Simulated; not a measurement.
**Dielectric response of CeO2 (110) films**

Aim: the electronic and static ε of fluorite CeO2 (110) from films of several thicknesses in a field.

Method: plane-wave DFT, PBE, built-in PAW, in the first sound run; inputs show where later runs differ.

Report form: the programs' logs are mostly left out.

### Step 1. Starting point

The cell holds 12 atoms: 4 Ce and 8 O. Cell: a = 3.825 Å, b = 5.410 Å, c = 23.738 Å, α = 90.0°, β = 90.0°, γ = 90.0°. It derives from CeO2 (fluorite CeO2). Vacuum lies along c.

### Step 2. Relaxation, 12 atoms, units 4

The structure is relaxed first, because levels and dipoles at a surface follow the positions of the outer atoms.

File input.yaml:

```yaml
crystal:
  lattice:
    - [3.82544769, 0.0, 0.0]
    - [0.0, 5.41, 0.0]
    - [0.0, 0.0, 23.7381715293]
  atoms:
    - { symbol: Ce, position: [0.5, 0.5, 0.3791361937] }
    - { symbol: O, position: [0.0, 0.75, 0.3791361937] }
    - { symbol: O, position: [0.0, 0.25, 0.3791361937] }
    - { symbol: Ce, position: [0.0, 0.0, 0.4597120646] }
    - { symbol: O, position: [0.5, 0.25, 0.4597120646] }
    - { symbol: O, position: [0.5, 0.75, 0.4597120646] }
    - { symbol: Ce, position: [0.5, 0.5, 0.5402879354] }
    - { symbol: O, position: [0.0, 0.75, 0.5402879354] }
    - { symbol: O, position: [0.0, 0.25, 0.5402879354] }
    - { symbol: Ce, position: [0.0, 0.0, 0.6208638063] }
    - { symbol: O, position: [0.5, 0.25, 0.6208638063] }
    - { symbol: O, position: [0.5, 0.75, 0.6208638063] }
kpoints:
  mp_grid: { grid: [8, 6, 1] }
hamiltonian:
  xc: pbe
scf:
  occupations: { method: fixed }
  convergence: { dr2_threshold: 1.0e-09 }
efield:
  axis: 3
  dipole_correction: true
  ramp_position: 0.97
  ramp_width: 0.06
relax:
  f_tol: 0.003
  max_steps: 100
output:
  eigenvalues: true
  write_potential: true
  write_density: true
  volumetric_format: npy
```

Launch:

```sh
$ dft run input.yaml --threads 4 --pin off --max-ram 12288MiB --backend cpu --events-out ev --progress --plain --runs-dir out
```

The job ended after 3.3 min (4 threads of Arm Neoverse V1, shared host; peak memory 1.2 GiB).

Relaxation path:

```csv
step,energy less that of the first step (eV),largest force component (eV/Å)
1,0.0000,2.0108
2,-0.1872,1.4134
3,-0.5644,0.4392
4,-0.5916,0.2896
5,-0.6031,0.0632
6,-0.6039,0.0156
7,-0.6039,0.0033
8,-0.6039,0.0002
```

Forces are held to the 4 operations that the run works with; a distortion that breaks them can't arise in this run.

The atoms that moved most (Å):

```csv
atom,dx,dy,dz,length
Ce4,0.000,0.000,-0.151,0.151
Ce7,0.000,0.000,0.151,0.151
Ce1,0.000,0.000,0.133,0.133
Ce10,0.000,0.000,-0.133,0.133
O11,0.000,-0.061,0.027,0.067
O12,0.000,0.061,0.027,0.067
O3,0.000,0.061,-0.027,0.067
O2,0.000,-0.061,-0.027,0.067
```

This step gave:

- gap on the k-mesh: 1.630 eV
- dipole along the normal: -3.51e-7 e·Å
- ionisation energy, upper face: 4.980 eV
- electron affinity, upper face: 3.349 eV

Running mean over 1.913 Å of the planar mean; the ramp of the sawtooth is left out. Electron's electrostatic potential energy less the highest filled level against z:

z (Å), electron's electrostatic potential energy less the highest filled level (eV) and a bar from the least value:
```
        3       4.98 ##############################
        4       4.98 ##############################
        5       4.98 ##############################
        6       4.97 ##############################
        7       4.77 #############################
        8       0.82 ####################
        9      -5.10 #####
       10      -6.93 
       11      -5.41 ####
       12      -4.10 #######
       13      -6.01 ##
       14      -6.79 
       15      -4.10 #######
       16       2.68 ########################
       17       4.88 ##############################
       18       4.97 ##############################
       19       4.98 ##############################
       20       4.98 ##############################
```

The relaxation took 8 steps and lowered the energy by 0.60 eV; the largest force on the free atoms ends at 2.3e-4 eV/Å.

The gap is 1.63 eV, with the valence edge 4.98 eV and the conduction edge 3.35 eV under the upper vacuum level.

### Step 3. Atoms held, 12 atoms, units 4, field 0.1 V/Å

A sawtooth potential applies the field, turning back in the middle of the vacuum. With the dipole correction the typed value is the field outside the slab. The induced dipole is small, so the SCF threshold is tight.

File input.yaml:

```yaml
crystal:
  lattice:
    - [3.82544769, 0.0, 0.0]
    - [0.0, 5.41, 0.0]
    - [0.0, 0.0, 23.7381715293]
  atoms:
    - { symbol: Ce, position: [0.5, 0.5, 0.3847588982] }
    - { symbol: O, position: [0.0, 0.7387185348, 0.3779847558] }
    - { symbol: O, position: [0.0, 0.2612814652, 0.3779847558] }
    - { symbol: Ce, position: [0.0, 0.0, 0.4533558533] }
    - { symbol: O, position: [0.5, 0.2509766715, 0.4589250416] }
    - { symbol: O, position: [0.5, 0.7490233285, 0.4589250416] }
    - { symbol: Ce, position: [0.5, 0.5, 0.5466441333] }
    - { symbol: O, position: [0.0, 0.7509767298, 0.5410749623] }
    - { symbol: O, position: [0.0, 0.2490232702, 0.5410749623] }
    - { symbol: Ce, position: [0.0, 0.0, 0.6152411022] }
    - { symbol: O, position: [0.5, 0.2387184625, 0.6220152468] }
    - { symbol: O, position: [0.5, 0.7612815375, 0.6220152468] }
kpoints:
  mp_grid: { grid: [8, 6, 1] }
hamiltonian:
  xc: pbe
scf:
  occupations: { method: fixed }
  convergence: { dr2_threshold: 1.0e-10 }
efield:
  axis: 3
  dipole_correction: true
  ramp_position: 0.97
  ramp_width: 0.06
  amplitude: 0.1
output:
  write_potential: true
  write_density: true
  volumetric_format: npy
```

Wall time 49 s (4 threads); peak memory 1.3 GiB; 3.2 min of CPU time.

This step gave:

| Property | Result |
| --- | --- |
| gap on the k-mesh | 1.579 eV |
| dipole along the normal | 0.07917 e·Å |

The dipole is 0.0792 e·Å, and the gap on the mesh 1.579 eV.

### Step 4. Single point, 12 atoms, units 4, field -0.1 V/Å

input.yaml: that of step 3 with these lines changed.

```diff
@@ -30,3 +30,3 @@
   ramp_width: 0.06
-  amplitude: 0.1
+  amplitude: -0.1
 output:
```

The job ended after 48 s (4 threads; peak memory 1.3 GiB).

The dipole is -0.0792 e·Å, and the gap on the mesh 1.579 eV.

### Step 5. Response with the atoms held, 12 atoms, units 4

This step: plane-wave DFT, PBE, built-in PAW; response to a field along the normal, atoms held.

The two fields give this film's response with the atoms held: the electronic part.

Numbers from this step:

```
equivalent conductor thickness p/(ε₀AE) : 6.923 Å
distance between the outer atoms        : 5.793 Å
thickness                               : 7.651 Å
```

Local field over the applied field, running mean. From the potentials at -0.1 and 0.1 V/Å; running mean over 1.913 Å, taken twice. Local field over applied field against z:

z (Å), local field over applied field and a bar from the least value:
```
        5      0.996 ##############################
        6      0.970 #############################
        7      0.840 #########################
        8      0.542 ##############
        9      0.242 ####
       10      0.124 
       11      0.137 
       12      0.153 #
       13      0.129 
       14      0.137 
       15      0.307 ######
       16      0.632 #################
       17      0.890 ##########################
       18      0.982 #############################
       19      0.998 ##############################
```

Electrons, planar mean, per unit field. Table of induced electron density by z:

```csv
z (Å),induced electron density (e/Å³ per V/Å)
4.01,1.3e-6
4.45,3.7e-6
4.90,1.0e-5
5.34,2.8e-5
5.64,5.4e-5
6.08,1.4e-4
6.53,3.4e-4
6.97,7.7e-4
7.42,0.00166
7.86,0.00305
8.31,0.00339
8.75,8.1e-4
9.05,0.00168
9.50,-4.4e-4
9.94,-1.7e-4
10.39,3.7e-4
10.83,-5.2e-4
11.28,-6.1e-4
11.72,-5.0e-4
12.02,5.0e-4
12.46,6.1e-4
12.91,5.2e-4
13.35,-3.7e-4
13.80,1.7e-4
14.24,4.4e-4
14.69,-0.00168
14.98,-8.1e-4
15.43,-0.00339
15.87,-0.00305
16.32,-0.00166
16.77,-7.7e-4
17.21,-3.4e-4
17.66,-1.4e-4
18.10,-5.4e-5
18.40,-2.8e-5
18.84,-1.0e-5
19.29,-3.7e-6
19.73,-1.3e-6
```

By hand: between -0.1 and 0.1 V/Å the dipole changes by 0.1584 e·Å, a slope of 0.7918 e·Å²/V. A perfect conductor of thickness t has p = ε₀AEt, so t = 180.95 × 0.7918 / 20.696 = 6.92 Å (e/ε₀ = 180.95 V·Å, A in Å²).

The induced dipole is that of a conductor 6.92 Å thick.

### Step 6. Field on, atoms free, 12 atoms, field 0.05 V/Å

This step: plane-wave DFT, PBE, built-in PAW.

Now the atoms may follow the field. A weak field makes forces of meV/Å to tens of meV/Å, so the force tolerance is set well below the usual one.

input.yaml: that of step 4 with these lines changed.

```diff
@@ -30,3 +30,6 @@
   ramp_width: 0.06
-  amplitude: -0.1
+  amplitude: 0.05
+relax:
+  f_tol: 0.0006
+  max_steps: 70
 output:
```

The job ended after 1.7 min (4 threads; peak memory 1.2 GiB).

No atom moved by 0.005 Å in the relaxation.

Numbers from this step:

| Property | Result |
| --- | --- |
| gap on the k-mesh | 1.625 eV |
| dipole along the normal | 0.04519 e·Å |

The relaxation took 4 steps and lowered the energy by 1.4e-4 eV; the largest force on the free atoms ends at 5.9e-4 eV/Å.

The dipole is 0.0452 e·Å, and the gap on the mesh 1.625 eV.

### Step 7. Relaxing in the field, 12 atoms, field -0.05 V/Å

The opposite sign, again from the field-free geometry; the difference of the two cancels what relaxes without a field.

input.yaml: that of step 6 with these lines changed.

```diff
@@ -30,3 +30,3 @@
   ramp_width: 0.06
-  amplitude: 0.05
+  amplitude: -0.05
 relax:
```

It took 1.7 min on 4 threads; peak memory 1.2 GiB.

Hardly anything moved in the relaxation; the energy changed by under 0.2 meV an atom.

The relaxation took 4 steps and lowered the energy by 1.4e-4 eV; the largest force on the free atoms ends at 5.9e-4 eV/Å.

The dipole is -0.0452 e·Å, and the gap on the mesh 1.625 eV.

### Step 8. Response with the atoms relaxed, 12 atoms, units 4

This step: plane-wave DFT, PBE, built-in PAW; response to a field along the normal, atoms relaxed.

The two relaxed runs give the static response.

This step gave:

- equivalent conductor thickness p/(ε₀AE): 7.902 Å

Local field over the applied field, running mean. From the potentials at -0.05 and 0.05 V/Å; running mean over 1.913 Å, taken twice. The local field over applied field by z:

z (Å), local field over applied field and a bar from the least value:
```
        5      0.996 ##############################
        6      0.973 #############################
        7      0.835 #########################
        8      0.482 ###############
        9      0.093 ####
       10     -0.058 
       11      0.047 ###
       12      0.136 ######
       13      0.008 ##
       14     -0.063 
       15      0.180 #######
       16      0.600 ###################
       17      0.891 ###########################
       18      0.984 ##############################
       19      0.998 ##############################
```

The induced dipole is that of a conductor 7.90 Å thick.

### Step 9. Relaxation, 18 atoms, units 6

This step: plane-wave DFT, PBE, built-in PAW.

System of this step: CeO2 (110), 6 units. The cell holds 18 atoms: 6 Ce and 12 O. Cell: a = 3.825 Å, b = 5.410 Å, c = 27.564 Å, α = 90.0°, β = 90.0°, γ = 90.0°. It derives from CeO2 (fluorite CeO2). Vacuum lies along c.

The next thickness, treated alike, so that differences show the interior and the faces cancel.

File input.yaml:

```yaml
crystal:
  lattice:
    - [3.82544769, 0.0, 0.0]
    - [0.0, 5.41, 0.0]
    - [0.0, 0.0, 27.5636192155]
  atoms:
    - { symbol: Ce, position: [0.5, 0.5, 0.3265173535] }
    - { symbol: O, position: [0.0, 0.75, 0.3265173535] }
    - { symbol: O, position: [0.0, 0.25, 0.3265173535] }
    - { symbol: Ce, position: [0.0, 0.0, 0.3959104121] }
    - { symbol: O, position: [0.5, 0.25, 0.3959104121] }
    - { symbol: O, position: [0.5, 0.75, 0.3959104121] }
    - { symbol: Ce, position: [0.5, 0.5, 0.4653034707] }
    - { symbol: O, position: [0.0, 0.75, 0.4653034707] }
    - { symbol: O, position: [0.0, 0.25, 0.4653034707] }
    - { symbol: Ce, position: [0.0, 0.0, 0.5346965293] }
    - { symbol: O, position: [0.5, 0.25, 0.5346965293] }
    - { symbol: O, position: [0.5, 0.75, 0.5346965293] }
    - { symbol: Ce, position: [0.5, 0.5, 0.6040895879] }
    - { symbol: O, position: [0.0, 0.75, 0.6040895879] }
    - { symbol: O, position: [0.0, 0.25, 0.6040895879] }
    - { symbol: Ce, position: [0.0, 0.0, 0.6734826465] }
    - { symbol: O, position: [0.5, 0.25, 0.6734826465] }
    - { symbol: O, position: [0.5, 0.75, 0.6734826465] }
kpoints:
  mp_grid: { grid: [8, 6, 1] }
hamiltonian:
  xc: pbe
scf:
  occupations: { method: fixed }
  convergence: { dr2_threshold: 1.0e-09 }
efield:
  axis: 3
  dipole_correction: true
  ramp_position: 0.97
  ramp_width: 0.06
relax:
  f_tol: 0.003
  max_steps: 100
output:
  eigenvalues: true
  write_potential: true
  write_density: true
  volumetric_format: npy
  elf: true
```

The job ended after 7 min (4 threads; peak memory 1.8 GiB).

The steps of the relaxation:

```csv
step,energy less that of the first step (eV),largest force component (eV/Å)
1,0.0000,2.0075
2,0.0628,2.1273
3,-0.5149,0.6263
4,-0.5577,0.2503
5,-0.5704,0.0449
6,-0.5710,0.0086
7,-0.5710,0.0009
```

Relaxation step 2 was tried and not accepted.

The run keeps the 4 symmetry operations that it works with, so distortions that break them were not tested.

The atoms that moved most (Å):

```csv
atom,dx,dy,dz,length
Ce13,0.000,0.000,0.159,0.159
Ce4,0.000,0.000,-0.159,0.159
O3,0.000,0.062,-0.064,0.089
O2,0.000,-0.062,-0.064,0.089
O17,0.000,-0.062,0.064,0.089
O18,0.000,0.062,0.064,0.089
Ce16,0.000,0.000,-0.078,0.078
Ce1,0.000,0.000,0.078,0.078
```

The relaxation took 7 steps and lowered the energy by 0.57 eV; the largest force on the free atoms ends at 8.6e-4 eV/Å.

The gap is 1.57 eV, with the valence edge 4.89 eV and the conduction edge 3.32 eV under the upper vacuum level.

### Step 10. Single point, 18 atoms, units 6, field 0.1 V/Å

File input.yaml:

```yaml
crystal:
  lattice:
    - [3.82544769, 0.0, 0.0]
    - [0.0, 5.41, 0.0]
    - [0.0, 0.0, 27.5636192155]
  atoms:
    - { symbol: Ce, position: [0.5, 0.5, 0.3293491633] }
    - { symbol: O, position: [0.0, 0.738475314, 0.3242061523] }
    - { symbol: O, position: [0.0, 0.261524686, 0.3242061523] }
    - { symbol: Ce, position: [0.0, 0.0, 0.3901334162] }
    - { symbol: O, position: [0.5, 0.2515546004, 0.3937171247] }
    - { symbol: O, position: [0.5, 0.7484453996, 0.3937171247] }
    - { symbol: Ce, position: [0.5, 0.5, 0.4664845781] }
    - { symbol: O, position: [0.0, 0.7500231752, 0.4644615608] }
    - { symbol: O, position: [0.0, 0.2499768248, 0.4644615608] }
    - { symbol: Ce, position: [0.0, 0.0, 0.5335154233] }
    - { symbol: O, position: [0.5, 0.2500232012, 0.5355384377] }
    - { symbol: O, position: [0.5, 0.7499767988, 0.5355384377] }
    - { symbol: Ce, position: [0.5, 0.5, 0.6098665865] }
    - { symbol: O, position: [0.0, 0.7515545889, 0.6062828759] }
    - { symbol: O, position: [0.0, 0.2484454111, 0.6062828759] }
    - { symbol: Ce, position: [0.0, 0.0, 0.6706508354] }
    - { symbol: O, position: [0.5, 0.2384753294, 0.6757938471] }
    - { symbol: O, position: [0.5, 0.7615246706, 0.6757938471] }
kpoints:
  mp_grid: { grid: [8, 6, 1] }
hamiltonian:
  xc: pbe
scf:
  occupations: { method: fixed }
  convergence: { dr2_threshold: 1.0e-10 }
efield:
  axis: 3
  dipole_correction: true
  ramp_position: 0.97
  ramp_width: 0.06
  amplitude: 0.1
output:
  write_potential: true
  write_density: true
  volumetric_format: npy
```

The job ended after 2.1 min (4 threads; peak memory 1.9 GiB).

The dipole is 0.118 e·Å, and the gap on the mesh 1.474 eV.

### Step 11. Atoms held, 18 atoms, units 6, field -0.1 V/Å

input.yaml: that of step 10 with these lines changed.

```diff
@@ -36,3 +36,3 @@
   ramp_width: 0.06
-  amplitude: 0.1
+  amplitude: -0.1
 output:
```

Run time: 2.1 min. Hardware: 4 threads; peak memory 1.9 GiB.

The dipole is -0.118 e·Å, and the gap on the mesh 1.474 eV.

### Step 12. Response with the atoms held, 18 atoms, units 6

This step: plane-wave DFT, PBE, built-in PAW; response to a field along the normal, atoms held.

Local field over the applied field, running mean. From the potentials at -0.1 and 0.1 V/Å; running mean over 1.913 Å, taken twice. The local field over applied field by z:

```csv
z (Å),local field over applied field
5,0.996
6,0.967
7,0.828
8,0.525
9,0.232
10,0.123
11,0.131
12,0.142
13,0.131
14,0.126
15,0.137
16,0.140
17,0.122
18,0.147
19,0.342
20,0.672
21,0.910
22,0.986
23,0.998
```

The induced dipole is that of a conductor 10.35 Å thick.

### Step 13. Relaxation, 27 atoms, units 9

This step: plane-wave DFT, PBE, built-in PAW.

System of this step: CeO2 (110), 9 units. The cell holds 27 atoms: 9 Ce and 18 O. Its edges and angles: a = 3.825 Å, b = 5.410 Å, c = 33.302 Å, α = 90.0°, β = 90.0°, γ = 90.0°. It derives from CeO2 (fluorite CeO2). Vacuum lies along c.

File input.yaml:

```yaml
crystal:
  lattice:
    - [3.82544769, 0.0, 0.0]
    - [0.0, 5.41, 0.0]
    - [0.0, 0.0, 33.3017907449]
  atoms:
    - { symbol: Ce, position: [0.5, 0.5, 0.270255737] }
    - { symbol: O, position: [0.0, 0.75, 0.270255737] }
    - { symbol: O, position: [0.0, 0.25, 0.270255737] }
    - { symbol: Ce, position: [0.0, 0.0, 0.3276918027] }
    - { symbol: O, position: [0.5, 0.25, 0.3276918027] }
    - { symbol: O, position: [0.5, 0.75, 0.3276918027] }
    - { symbol: Ce, position: [0.5, 0.5, 0.3851278685] }
    - { symbol: O, position: [0.0, 0.75, 0.3851278685] }
[... 15 atom lines left out ...]
    - { symbol: O, position: [0.5, 0.75, 0.6723081973] }
    - { symbol: Ce, position: [0.5, 0.5, 0.729744263] }
    - { symbol: O, position: [0.0, 0.75, 0.729744263] }
    - { symbol: O, position: [0.0, 0.25, 0.729744263] }
kpoints:
  mp_grid: { grid: [8, 6, 1] }
hamiltonian:
  xc: pbe
scf:
  occupations: { method: fixed }
  convergence: { dr2_threshold: 1.0e-09 }
efield:
  axis: 3
  dipole_correction: true
  ramp_position: 0.97
  ramp_width: 0.06
relax:
  f_tol: 0.003
  max_steps: 100
output:
  eigenvalues: true
  dos: { projected: true, e_range: [-7, 7] }
  write_potential: true
  write_density: true
  volumetric_format: npy
checkpoint:
  write: rel9.run
  compress: false
  write_wavefunctions: false
```

Wall time 17 min (4 threads); peak memory 2.8 GiB.

Relaxation path:

```csv
step,energy less that of the first step (eV),largest force component (eV/Å)
1,0.0000,2.0073
2,0.1271,2.3053
3,-0.5302,0.5674
4,-0.5887,0.1174
5,-0.5965,0.0360
6,-0.5969,0.0031
7,-0.5969,0.0002
```

Relaxation step 2 was tried and not accepted.

Forces are held to the 4 operations that the run works with; a distortion that breaks them can't arise in this run.

The atoms that moved most (Å):

```csv
atom,dx,dy,dz,length
Ce22,0.000,0.000,0.211,0.211
Ce4,0.000,0.000,-0.211,0.211
O2,0.000,-0.063,-0.122,0.137
O3,0.000,0.063,-0.122,0.137
O27,0.000,0.063,0.122,0.137
O26,0.000,-0.063,0.122,0.137
O6,0.000,-0.009,-0.120,0.121
O5,0.000,0.009,-0.120,0.121
```

Running mean over 1.913 Å of the planar mean; the ramp of the sawtooth is left out. Electron's electrostatic potential energy less the highest filled level against z:

```csv
z (Å),electron's electrostatic potential energy less the highest filled level (eV)
4,4.86
5,4.86
6,4.85
7,4.56
8,-0.103
9,-5.36
10,-6.73
11,-5.52
12,-4.78
13,-5.53
14,-5.60
15,-5.52
16,-5.33
17,-5.44
18,-5.38
19,-5.65
20,-5.56
21,-5.03
22,-5.09
23,-6.53
24,-6.07
25,-2.35
26,4.04
27,4.83
28,4.86
29,4.86
30,4.86
```

The relaxation took 7 steps and lowered the energy by 0.60 eV; the largest force on the free atoms ends at 1.9e-4 eV/Å.

The gap is 1.54 eV, with the valence edge 4.86 eV and the conduction edge 3.33 eV under the upper vacuum level.

(Part 1 of 2 ends here.)

[Logs are printed without paths, hosts, clocks, repeated set-up lines and the standing remarks that a program may print on its own settings, such as how far it seeks lower states.]

[Hosts, paths, dates, database ids (printed as entryN), source tags and the programs' standing remarks are cut or masked in the printed files.]

[Maps of the electrostatic potential energy from the program leave out the sawtooth potential of an applied field or a dipole correction, so their vacuum need not be flat; planar profiles and work functions include it.]
